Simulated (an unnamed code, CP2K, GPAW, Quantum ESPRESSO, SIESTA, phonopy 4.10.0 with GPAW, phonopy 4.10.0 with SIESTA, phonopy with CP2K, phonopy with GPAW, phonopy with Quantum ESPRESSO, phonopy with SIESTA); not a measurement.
# ScB3 (Pm-3m): frozen phonons in the unit cell, part 2 of 3

Is this structure of ScB3 (Pm-3m) stable at the zone centre, and do the programs agree?

Quantum ESPRESSO 7.5; DFT PBE, plane waves, GBRV ultrasoft pseudopotentials (first level; the others are named where they enter).

So far, highest optical zone-centre mode (no LO-TO term) (cm⁻¹): step 5 (from forces to phonons, Quantum ESPRESSO PBE (own cell)) 614.

The structure was built from a prototype and need not be the compound's stable phase.

## Step 8: From forces to phonons, GPAW PBE (own cell)

Level of this step: DFT PBE, scalar-relativistic, plane waves, GPAW PAW setups (phonopy 4.10.0 with GPAW).

phonons.py reads:

```python
import numpy as np
import phonopy

ph = phonopy.load('phonopy_disp.yaml', produce_fc=False, is_nac=False)
f = np.load('forces.npy')
ph.forces = f - f.mean(axis=1, keepdims=True)
ph.produce_force_constants()
ph.symmetrize_force_constants()
ph.run_qpoints([[0, 0, 0]])
print('THz', np.round(ph.qpoints.frequencies[0], 3))
ph.set_irreps([0, 0, 0], degeneracy_tolerance=0.05)
ph.show_irreps()
```

Run with:

```console
$ python phonons.py
```

The program printed:

```text
THz [-12.273 -12.273 -12.273  -0.     -0.     -0.     11.381  11.381  11.381
  18.495  18.495  18.495]

-------------------------------
  Irreducible representations
-------------------------------
q-point: [0. 0. 0.]
Point group: m-3m
Point group at q-point: m-3m

Original rotation matrices:

     1         2         3         4         5         6
 --------  --------  --------  --------  --------  --------
  1  0  0  -1  0  0   0 -1  0   0  1  0  -1  0  0   1  0  0
  0  1  0   0 -1  0   1  0  0  -1  0  0   0 -1  0   0  1  0
  0  0  1   0  0 -1   0  0  1   0  0 -1   0  0  1   0  0 -1

     7         8         9        10        11        12
 --------  --------  --------  --------  --------  --------
  0  1  0   0 -1  0   1  0  0  -1  0  0   0 -1  0   0  1  0
 -1  0  0   1  0  0   0 -1  0   0  1  0  -1  0  0   1  0  0
  0  0  1   0  0 -1   0  0 -1   0  0  1   0  0 -1   0  0  1

    13        14        15        16        17        18
 --------  --------  --------  --------  --------  --------
 -1  0  0   1  0  0   0  1  0   0 -1  0   0  0  1   0  0 -1
  0  1  0   0 -1  0   1  0  0  -1  0  0   1  0  0  -1  0  0
  0  0 -1   0  0  1   0  0 -1   0  0  1   0  1  0   0 -1  0

    19        20        21        22        23        24
 --------  --------  --------  --------  --------  --------
  0  0  1   0  0 -1   0  0  1   0  0 -1   0  0  1   0  0 -1
  0 -1  0   0  1  0  -1  0  0   1  0  0   0  1  0   0 -1  0
  1  0  0  -1  0  0   0 -1  0   0  1  0  -1  0  0   1  0  0

    25        26        27        28        29        30
 --------  --------  --------  --------  --------  --------
  0  0 -1   0  0  1   0  0 -1   0  0  1   0  0 -1   0  0  1
  1  0  0  -1  0  0   0 -1  0   0  1  0  -1  0  0   1  0  0
  0 -1  0   0  1  0  -1  0  0   1  0  0   0  1  0   0 -1  0

    31        32        33        34        35        36
 --------  --------  --------  --------  --------  --------
  0  0 -1   0  0  1   0  1  0   0 -1  0   1  0  0  -1  0  0
[...]
37        38        39        40        41        42
 --------  --------  --------  --------  --------  --------
[...]
43        44        45        46        47        48
 --------  --------  --------  --------  --------  --------
[...]
Transformation matrix:

 1.000  0.000  0.000
 0.000  1.000  0.000
 0.000  0.000  1.000

Rotation matrices after transformation matrix:

     E         i        C4        S4       C4^2       sgh
 --------  --------  --------  --------  --------  --------
[...]
C4        S4       C4^2       sgh       C2        sgd
 --------  --------  --------  --------  --------  --------
[...]
C4^2       sgh       C2        sgd       C3        S6
 --------  --------  --------  --------  --------  --------
[...]
C2        sgd       C3        S6        C4        S4
 --------  --------  --------  --------  --------  --------
[...]
C3        S6        C2        sgd       C3        S6
 --------  --------  --------  --------  --------  --------
[...]
C4        S4        C3        S6        C4        S4
 --------  --------  --------  --------  --------  --------
[...]
0  1  0   0 -1  0   0  0  1   0  0 -1   0  0  1   0  0 -1
  1  0  0  -1  0  0   1  0  0  -1  0  0   0 -1  0   0  1  0

    C3        S6        C2        sgd       C3        S6
 --------  --------  --------  --------  --------  --------
  0 -1  0   0  1  0  -1  0  0   1  0  0   0 -1  0   0  1  0
  0  0  1   0  0 -1   0  0  1   0  0 -1   0  0 -1   0  0  1
 -1  0  0   1  0  0   0  1  0   0 -1  0   1  0  0  -1  0  0

    C2        sgd       C3        S6        C4        S4
 --------  --------  --------  --------  --------  --------
 -1  0  0   1  0  0   0  1  0   0 -1  0   1  0  0  -1  0  0
  0  0 -1   0  0  1   0  0 -1   0  0  1   0  0 -1   0  0  1
  0 -1  0   0  1  0  -1  0  0   1  0  0   0  1  0   0 -1  0

Character table:

  1 ( -12.273): T1u
    ( 3,   0.0) ( 3, 180.0) ( 1,   0.0) ( 1, 180.0) ( 1, 180.0) ( 1,   0.0)
    ( 1,   0.0) ( 1, 180.0) ( 1, 180.0) ( 1,   0.0) ( 1, 180.0) ( 1,   0.0)
    ( 1, 180.0) ( 1,   0.0) ( 1, 180.0) ( 1,   0.0) ( 0,   0.0) ( 0,   0.0)
    ( 1, 180.0) ( 1,   0.0) ( 0,   0.0) ( 0,   0.0) ( 1,   0.0) ( 1, 180.0)
    ( 0,   0.0) ( 0,   0.0) ( 1, 180.0) ( 1,   0.0) ( 0,   0.0) ( 0,   0.0)
    ( 1,   0.0) ( 1, 180.0) ( 0,   0.0) ( 0,   0.0) ( 1,   0.0) ( 1, 180.0)
    ( 0,   0.0) ( 0,   0.0) ( 1, 180.0) ( 1,   0.0) ( 0,   0.0) ( 0,   0.0)
    ( 1, 180.0) ( 1,   0.0) ( 0,   0.0) ( 0,   0.0) ( 1,   0.0) ( 1, 180.0)

  4 (  -0.000): T1u
    ( 3,   0.0) ( 3, 180.0) ( 1,   0.0) ( 1, 180.0) ( 1, 180.0) ( 1,   0.0)
    ( 1,   0.0) ( 1, 180.0) ( 1, 180.0) ( 1,   0.0) ( 1, 180.0) ( 1,   0.0)
    ( 1, 180.0) ( 1,   0.0) ( 1, 180.0) ( 1,   0.0) ( 0,   0.0) ( 0,   0.0)
    ( 1, 180.0) ( 1,   0.0) ( 0,   0.0) ( 0,   0.0) ( 1,   0.0) ( 1, 180.0)
    ( 0,   0.0) ( 0,   0.0) ( 1, 180.0) ( 1,   0.0) ( 0,   0.0) ( 0,   0.0)
    ( 1,   0.0) ( 1, 180.0) ( 0,   0.0) ( 0,   0.0) ( 1,   0.0) ( 1, 180.0)
    ( 0,   0.0) ( 0,   0.0) ( 1, 180.0) ( 1,   0.0) ( 0,   0.0) ( 0,   0.0)
    ( 1, 180.0) ( 1,   0.0) ( 0,   0.0) ( 0,   0.0) ( 1,   0.0) ( 1, 180.0)

  7 (  11.381): T2u
[...]
10 (  18.495): T1u
    ( 3,   0.0) ( 3, 180.0) ( 1,   0.0) ( 1, 180.0) ( 1, 180.0) ( 1,   0.0)
    ( 1,   0.0) ( 1, 180.0) ( 1, 180.0) ( 1,   0.0) ( 1, 180.0) ( 1,   0.0)
    ( 1, 180.0) ( 1,   0.0) ( 1, 180.0) ( 1,   0.0) ( 0,   0.0) ( 0,   0.0)
    ( 1, 180.0) ( 1,   0.0) ( 0,   0.0) ( 0,   0.0) ( 1,   0.0) ( 1, 180.0)
    ( 0,   0.0) ( 0,   0.0) ( 1, 180.0) ( 1,   0.0) ( 0,   0.0) ( 0,   0.0)
    ( 1,   0.0) ( 1, 180.0) ( 0,   0.0) ( 0,   0.0) ( 1,   0.0) ( 1, 180.0)
    ( 0,   0.0) ( 0,   0.0) ( 1, 180.0) ( 1,   0.0) ( 0,   0.0) ( 0,   0.0)
    ( 1, 180.0) ( 1,   0.0) ( 0,   0.0) ( 0,   0.0) ( 1,   0.0) ( 1, 180.0)
```

Numbers from this step:

| Quantity | Value |
| --- | --- |
| highest optical zone-centre mode (no LO-TO term) | 616.9 cm⁻¹ |
| lowest optical zone-centre mode | -409.4 cm⁻¹ |

No LO-TO term; unit eigenvectors of the mass-weighted matrix. The modes at Γ (shares of kinetic energy by element, %) (negative means imaginary):

```tsv
mode	frequency (cm⁻¹)	symmetry	Sc %	B %
1	-409.4	T1u	3	97
2	-409.4	T1u	3	97
3	-409.4	T1u	3	97
4	0.0	T1u	58	42
5	0.0	T1u	58	42
6	0.0	T1u	58	42
7	379.6	T2u	0	100
8	379.6	T2u	0	100
9	379.6	T2u	0	100
10	616.9	T1u	39	61
11	616.9	T1u	39	61
12	616.9	T1u	39	61
```

The highest optical mode goes from 614.1 cm⁻¹ in the first level to 616.9 cm⁻¹, in a cell 0.1 % smaller, which alone would push it that way.

## Step 9: Side by side: Quantum ESPRESSO PBE GBRV ultrasoft 40 (own cell) and GPAW PBE 650 (own cell)

Both runs label their modes, so like is set beside like.

Worked out from the results:

* root-mean-square difference: 3.4 cm⁻¹
* largest difference: 4.01 cm⁻¹

Optical modes, paired by symmetry label. Frequencies side by side, by row:

```tsv
q (reciprocal lattice)	mode	Quantum ESPRESSO PBE GBRV ultrasoft 40 (own cell) (cm⁻¹)	GPAW PBE 650 (own cell) (cm⁻¹)
0 0 0	1	-413.4	-409.4
0 0 0	2	-413.4	-409.4
0 0 0	3	-413.4	-409.4
0 0 0	7	376.3	379.6
0 0 0	8	376.3	379.6
0 0 0	9	376.3	379.6
0 0 0	10	614.1	616.9
0 0 0	11	614.1	616.9
0 0 0	12	614.1	616.9
```

The largest difference on the solved modes is 4.0 cm⁻¹, 0.65 % of the first level's highest frequency, on a mode that goes from 413i to 409i cm⁻¹.

## Step 10: Relaxing the cell, SIESTA PBE DZP

A level has its own equilibrium cell, which is sought here; levels that aren't relaxed below take the first one's cell. Strictly confined atomic orbitals (DZP) keep the basis small; forces then carry an error of the basis and a ripple from the real-space grid.

This step: DFT PBE, numerical atomic orbitals (DZP), PseudoDojo norm-conserving pseudopotentials converted to PSML (SIESTA 5.4.2).

relax.py reads:

```python
import os
import numpy as np
from ase.io import read, write
from ase.units import Rydberg
from ase.calculators.siesta import Siesta
from ase.calculators.siesta.parameters import Species
from ase.constraints import FixSymmetry
from ase.optimize import BFGS
from ase.filters import FrechetCellFilter

def calculator(label):
    return Siesta(label='siesta', directory=label, command='mpirun -n 4 siesta < PREFIX.fdf > PREFIX.out', xc='PBE', basis_set='DZP',
                  energy_shift=0.01 * Rydberg, mesh_cutoff=800 * Rydberg, spin='non-polarized', pseudo_path=os.path.abspath('pseudo'), symlink_pseudos=True,
                  species=[Species(symbol=e, basis_set='DZP', pseudopotential=e + '.psml') for e in ['Sc', 'B']],
                  fdf_arguments={'kgrid.MonkhorstPack': ['12 0 0 0.0', '0 12 0 0.0', '0 0 12 0.0'], 'SCF.DM.Tolerance': 1e-6, 'MaxSCFIterations': 200, 'SCF.MustConverge': True,
                                 'ElectronicTemperature': '0.1 eV', 'SCF.Mixer.Weight': 0.2, 'SCF.Mixer.History': 8, 'Diag.ParallelOverK': True,
                                 'Grid.CellSampling': ['0.5 0.5 0.0', '0.5 0.0 0.5', '0.0 0.5 0.5']})

atoms = read('POSCAR')
atoms.set_constraint(FixSymmetry(atoms, symprec=1e-3))
atoms.calc = calculator('relax')
opt = BFGS(FrechetCellFilter(atoms), trajectory='relax.traj')
if not opt.run(fmax=0.002, steps=80):
    raise RuntimeError('relaxation not converged')
print('cell', atoms.cell.cellpar().round(4), 'volume per atom', round(atoms.get_volume() / len(atoms), 4))
```

POSCAR reads:

```
Sc B 
 1.0000000000000000
     3.3177184999999985    0.0000000000000000    0.0000000000000000
     0.0000000000000000    3.3177184999999985    0.0000000000000000
     0.0000000000000000    0.0000000000000000    3.3177184999999985
 Sc  B  
   1   3
Direct
  0.0000000000000000  0.0000000000000000  0.0000000000000000
  0.0000000000000000  0.4999999999999999  0.4999999999999999
  0.4999999999999999  0.0000000000000000  0.4999999999999999
  0.4999999999999999  0.4999999999999999  0.0000000000000000
```

Run with:

```console
$ python relax.py
```

The program printed:

```text
[clock times left out]
Step          Energy          fmax
BFGS:    0    -1553.994809        0.082796
BFGS:    1    -1553.995091        0.074604
BFGS:    2    -1553.996285        0.001649
cell [ 3.3078  3.3078  3.3078 90.     90.     90.    ] volume per atom 9.0483
```

The steps of the relaxation:

```tsv
step	energy less that of the first step (eV)	volume (Å³)
1	0.0000	36.52
2	-0.0003	36.49
3	-0.0015	36.19
```

```tsv
conventional cell, symmetrised	before	after	change
a (Å)	3.318	3.308	-0.3 %
b (Å)	3.318	3.308	-0.3 %
c (Å)	3.318	3.308	-0.3 %
volume (Å³/atom)	9.13	9.05	-0.9 %
```

The relaxed structure:

```
Sc B
1.0
     3.30782    0.00000    0.00000
     0.00000    3.30782    0.00000
     0.00000    0.00000    3.30782
Sc B
1 3
Cartesian
  0.0000 0.0000 0.0000
  0.0000 1.6539 1.6539
  1.6539 0.0000 1.6539
  1.6539 1.6539 0.0000
```

Worked out from the results:

```
volume per atom : 9.048 Å³
```

Its volume is 0.9 % below that of the first level.

## Step 11: Forces on displaced atoms, SIESTA PBE DZP (own cell)

forces.py reads:

```python
import os
import numpy as np
from ase.io import read, write
from ase.units import Rydberg
from ase.calculators.siesta import Siesta
from ase.calculators.siesta.parameters import Species
from glob import glob

def calculator(label):
    return Siesta(label='siesta', directory=label, command='mpirun -n 4 siesta < PREFIX.fdf > PREFIX.out', xc='PBE', basis_set='DZP',
                  energy_shift=0.01 * Rydberg, mesh_cutoff=800 * Rydberg, spin='non-polarized', pseudo_path=os.path.abspath('pseudo'), symlink_pseudos=True,
                  species=[Species(symbol=e, basis_set='DZP', pseudopotential=e + '.psml') for e in ['Sc', 'B']],
                  fdf_arguments={'kgrid.MonkhorstPack': ['12 0 0 0.0', '0 12 0 0.0', '0 0 12 0.0'], 'SCF.DM.Tolerance': 1e-6, 'MaxSCFIterations': 200, 'SCF.MustConverge': True,
                                 'ElectronicTemperature': '0.1 eV', 'SCF.Mixer.Weight': 0.2, 'SCF.Mixer.History': 8, 'Diag.ParallelOverK': True,
                                 'Grid.CellSampling': ['0.5 0.5 0.0', '0.5 0.0 0.5', '0.0 0.5 0.5']})

forces = []
for name in sorted(glob('POSCAR-*')):
    atoms = read(name, format='vasp')
    atoms.calc = calculator(name.replace('POSCAR', 'disp'))
    forces.append(atoms.get_forces())
    print(name, 'energy', round(atoms.get_potential_energy(), 6), 'eV  largest force', round(float(abs(forces[-1]).max()), 5), 'eV/A', flush=True)
np.save('forces.npy', np.array(forces))
```

POSCAR reads:

```
Sc B 
 1.0000000000000000
     3.3078181999999994    0.0000000000000000    0.0000000000000000
     0.0000000000000000    3.3078181999999994    0.0000000000000000
     0.0000000000000000    0.0000000000000000    3.3078181999999994
 Sc  B  
   1   3
Direct
  0.0000000000000000  0.0000000000000000  0.0000000000000000
  0.0000000000000000  0.5000000000000000  0.5000000000000000
  0.5000000000000000  0.0000000000000000  0.5000000000000000
  0.5000000000000000  0.5000000000000000  0.0000000000000000
```

displace.py reads:

```python
import phonopy
from phonopy.interface.calculator import read_crystal_structure, write_supercells_with_displacements

cell, info = read_crystal_structure('POSCAR', interface_mode='vasp')
ph = phonopy.Phonopy(cell, supercell_matrix=[1, 1, 1], primitive_matrix='P')
ph.generate_displacements(distance=0.02)
write_supercells_with_displacements('vasp', ph.supercell, ph.supercells_with_displacements)
ph.save('phonopy_disp.yaml')
print(len(ph.supercells_with_displacements), 'displaced supercells of', len(ph.supercell), 'atoms')
```

Run with:

```console
$ python displace.py
$ python forces.py
```

The program printed:

```text
POSCAR-001 energy -1553.968478 eV  largest force 0.45615 eV/A
POSCAR-002 energy -1553.972921 eV  largest force 0.15071 eV/A
```

Numbers from this step:

| Quantity | Value |
| --- | --- |
| net force left over, by displaced cell | 7.70e-4, 1.00e-5 eV/Å |

The largest force components lie between 0.15 and 0.46 eV/Å.

## Step 12: Force constants by phonopy, SIESTA PBE DZP (own cell)

phonons.py is that of step 8.

Run with:

```console
$ python phonons.py
```

The program printed:

```text
THz [-12.745 -12.745 -12.745  -0.      0.      0.     10.941  10.941  10.941
  18.23   18.23   18.23 ]

-------------------------------
  Irreducible representations
-------------------------------
q-point: [0. 0. 0.]
Point group: m-3m
Point group at q-point: m-3m

Original rotation matrices:

     1         2         3         4         5         6
 --------  --------  --------  --------  --------  --------
  1  0  0  -1  0  0   0 -1  0   0  1  0  -1  0  0   1  0  0
  0  1  0   0 -1  0   1  0  0  -1  0  0   0 -1  0   0  1  0
  0  0  1   0  0 -1   0  0  1   0  0 -1   0  0  1   0  0 -1

     7         8         9        10        11        12
 --------  --------  --------  --------  --------  --------
[...]
13        14        15        16        17        18
 --------  --------  --------  --------  --------  --------
[...]
37        38        39        40        41        42
[...]
43        44        45        46        47        48
[...]
Transformation matrix:

 1.000  0.000  0.000
 0.000  1.000  0.000
[...]
C4^2       sgh       C2        sgd       C3        S6
[...]
C2        sgd       C3        S6        C4        S4
[...]
C3        S6        C2        sgd       C3        S6
[...]
C4        S4        C3        S6        C4        S4
[...]
C3        S6        C2        sgd       C3        S6
 --------  --------  --------  --------  --------  --------
[...]
C2        sgd       C3        S6        C4        S4
 --------  --------  --------  --------  --------  --------
[...]
0  0 -1   0  0  1   0  0 -1   0  0  1   0  0 -1   0  0  1
  0 -1  0   0  1  0  -1  0  0   1  0  0   0  1  0   0 -1  0

Character table:

  1 ( -12.745): T1u
    ( 3,   0.0) ( 3, 180.0) ( 1,   0.0) ( 1, 180.0) ( 1, 180.0) ( 1,   0.0)
    ( 1,   0.0) ( 1, 180.0) ( 1, 180.0) ( 1,   0.0) ( 1, 180.0) ( 1,   0.0)
    ( 1, 180.0) ( 1,   0.0) ( 1, 180.0) ( 1,   0.0) ( 0,   0.0) ( 0,   0.0)
[...]
4 (  -0.000): T1u
[...]
7 (  10.941): T2u
[...]
10 (  18.230): T1u
[...]
( 0,   0.0) ( 0,   0.0) ( 1, 180.0) ( 1,   0.0) ( 0,   0.0) ( 0,   0.0)
    ( 1, 180.0) ( 1,   0.0) ( 0,   0.0) ( 0,   0.0) ( 1,   0.0) ( 1, 180.0)
```

Numbers from this step:

```yaml
highest_optical_zone_centre_mode_no_lo_to_term: 608.1 cm⁻¹
lowest_optical_zone_centre_mode: -425.1 cm⁻¹
```

No LO-TO term; unit eigenvectors of the mass-weighted matrix. The modes at Γ (shares of kinetic energy by element, %) (negative means imaginary):

```tsv
mode	frequency (cm⁻¹)	symmetry	Sc %	B %
1	-425.1	T1u	3	97
2	-425.1	T1u	3	97
3	-425.1	T1u	3	97
4	0.0	T1u	58	42
5	0.0	T1u	58	42
6	0.0	T1u	58	42
7	364.9	T2u	0	100
8	364.9	T2u	0	100
9	364.9	T2u	0	100
10	608.1	T1u	39	61
11	608.1	T1u	39	61
12	608.1	T1u	39	61
```

The highest optical mode goes from 614 cm⁻¹ in the first level to 608 cm⁻¹, in a cell 0.9 % smaller.

## Step 13: The two compared: Quantum ESPRESSO PBE GBRV ultrasoft 40 (own cell) and SIESTA PBE DZP (own cell)

Numbers from this step:

```
root-mean-square difference : 10.05 cm⁻¹
largest difference          : 11.74 cm⁻¹
```

Optical modes, paired by symmetry label. Frequencies side by side, by row:

```tsv
q (reciprocal lattice)	mode	Quantum ESPRESSO PBE GBRV ultrasoft 40 (own cell) (cm⁻¹)	SIESTA PBE DZP (own cell) (cm⁻¹)
0 0 0	1	-413.4	-425.1
0 0 0	2	-413.4	-425.1
0 0 0	3	-413.4	-425.1
0 0 0	7	376.3	364.9
0 0 0	8	376.3	364.9
0 0 0	9	376.3	364.9
0 0 0	10	614.1	608.1
0 0 0	11	614.1	608.1
0 0 0	12	614.1	608.1
```

The largest difference on the solved modes is 11.7 cm⁻¹, 1.9 % of the first level's highest frequency, on a mode that goes from 413i to 425i cm⁻¹.

## Step 14: The level's own cell, CP2K PBE DZVP-MOLOPT-SR-GTH

A level has its own equilibrium cell, which is sought here; levels that aren't relaxed below take the first one's cell. Gaussian orbitals (DZVP-MOLOPT-SR-GTH) carry the states and a plane-wave grid the density; both limit the forces.

This step: DFT PBE, Gaussian and plane waves, DZVP-MOLOPT-SR-GTH basis, GTH pseudopotentials (CP2K 2026.2).

relax.py reads:

```python
import os
import numpy as np
from ase.io import read, write
from ase.units import Rydberg
from ase.calculators.cp2k import CP2K
from ase.constraints import FixSymmetry
from ase.optimize import BFGS
from ase.filters import FrechetCellFilter

INP = '''&FORCE_EVAL
 &DFT
  &XC
   &XC_FUNCTIONAL PBE
   &END
  &END
  &MGRID
   REL_CUTOFF 60
  &END
  &QS
   EPS_DEFAULT 1E-12
  &END
  &KPOINTS
   SCHEME MONKHORST-PACK 12 12 12
   GAMMA_CENTERED T
  &END
  &SCF
   EPS_SCF 2E-8
   SCF_GUESS ATOMIC
   ADDED_MOS 8
   &DIAGONALIZATION
   &END
   &MIXING
    METHOD BROYDEN_MIXING
    ALPHA 0.2
    NBUFFER 10
   &END
   &SMEAR
    METHOD FERMI_DIRAC
    ELECTRONIC_TEMPERATURE 1160
   &END
  &END
 &END
&END'''

def calculator(label):
    return CP2K(command='mpirun -n 4 cp2k.psmp -s', label=label, xc=None, basis_set='DZVP-MOLOPT-SR-GTH', basis_set_file='BASIS_MOLOPT',
                potential_file='GTH_POTENTIALS', pseudo_potential='GTH-PBE', cutoff=800 * Rydberg, max_scf=200,
                stress_tensor=True, print_level='MEDIUM', inp=INP)

atoms = read('POSCAR')
atoms.set_constraint(FixSymmetry(atoms, symprec=1e-3))
atoms.calc = calculator('relax')
opt = BFGS(FrechetCellFilter(atoms), trajectory='relax.traj')
if not opt.run(fmax=0.002, steps=80):
    raise RuntimeError('relaxation not converged')
print('cell', atoms.cell.cellpar().round(4), 'volume per atom', round(atoms.get_volume() / len(atoms), 4))
```

POSCAR reads:

```
Sc B 
 1.0000000000000000
     3.3177184999999985    0.0000000000000000    0.0000000000000000
     0.0000000000000000    3.3177184999999985    0.0000000000000000
     0.0000000000000000    0.0000000000000000    3.3177184999999985
 Sc  B  
   1   3
Direct
  0.0000000000000000  0.0000000000000000  0.0000000000000000
  0.0000000000000000  0.4999999999999999  0.4999999999999999
  0.4999999999999999  0.0000000000000000  0.4999999999999999
  0.4999999999999999  0.4999999999999999  0.0000000000000000
```

Run with:

```console
$ python relax.py
```

The program printed:

```text
[clock times left out]
Step          Energy          fmax
BFGS:    0    -1499.077257        0.035575
BFGS:    1    -1499.077308        0.031664
BFGS:    2    -1499.077502        0.000148
cell [ 3.3139  3.3139  3.3139 90.     90.     90.    ] volume per atom 9.0981
```

Relaxation path:

```tsv
step	energy less that of the first step (eV)	volume (Å³)
1	0.0000	36.52
2	-0.0001	36.51
3	-0.0002	36.39
```

```tsv
conventional cell, symmetrised	before	after	change
a (Å)	3.318	3.314	-0.1 %
b (Å)	3.318	3.314	-0.1 %
c (Å)	3.318	3.314	-0.1 %
volume (Å³/atom)	9.13	9.10	-0.3 %
```

Final coordinates:

```
Sc B
1.0
     3.31389    0.00000    0.00000
     0.00000    3.31389    0.00000
     0.00000    0.00000    3.31389
Sc B
1 3
Direct
  0.00000 0.00000 0.00000
  0.00000 0.50000 0.50000
  0.50000 0.00000 0.50000
  0.50000 0.50000 0.00000
```

Worked out from the results:

| Item | Value |
| --- | --- |
| volume per atom | 9.098 Å³ |

Its volume is 0.3 % below that of the first level.

[end of part 2 of 3]

[Host names and launcher messages were left out of these logs when they were recorded.]

[Logs are printed without paths, hosts, clocks, repeated set-up lines and the standing remarks that a program may print on its own settings, such as how far it seeks lower states.]

[Hosts, paths, dates, database ids (printed as entryN), source tags and the programs' standing remarks are cut or masked in the printed files.]
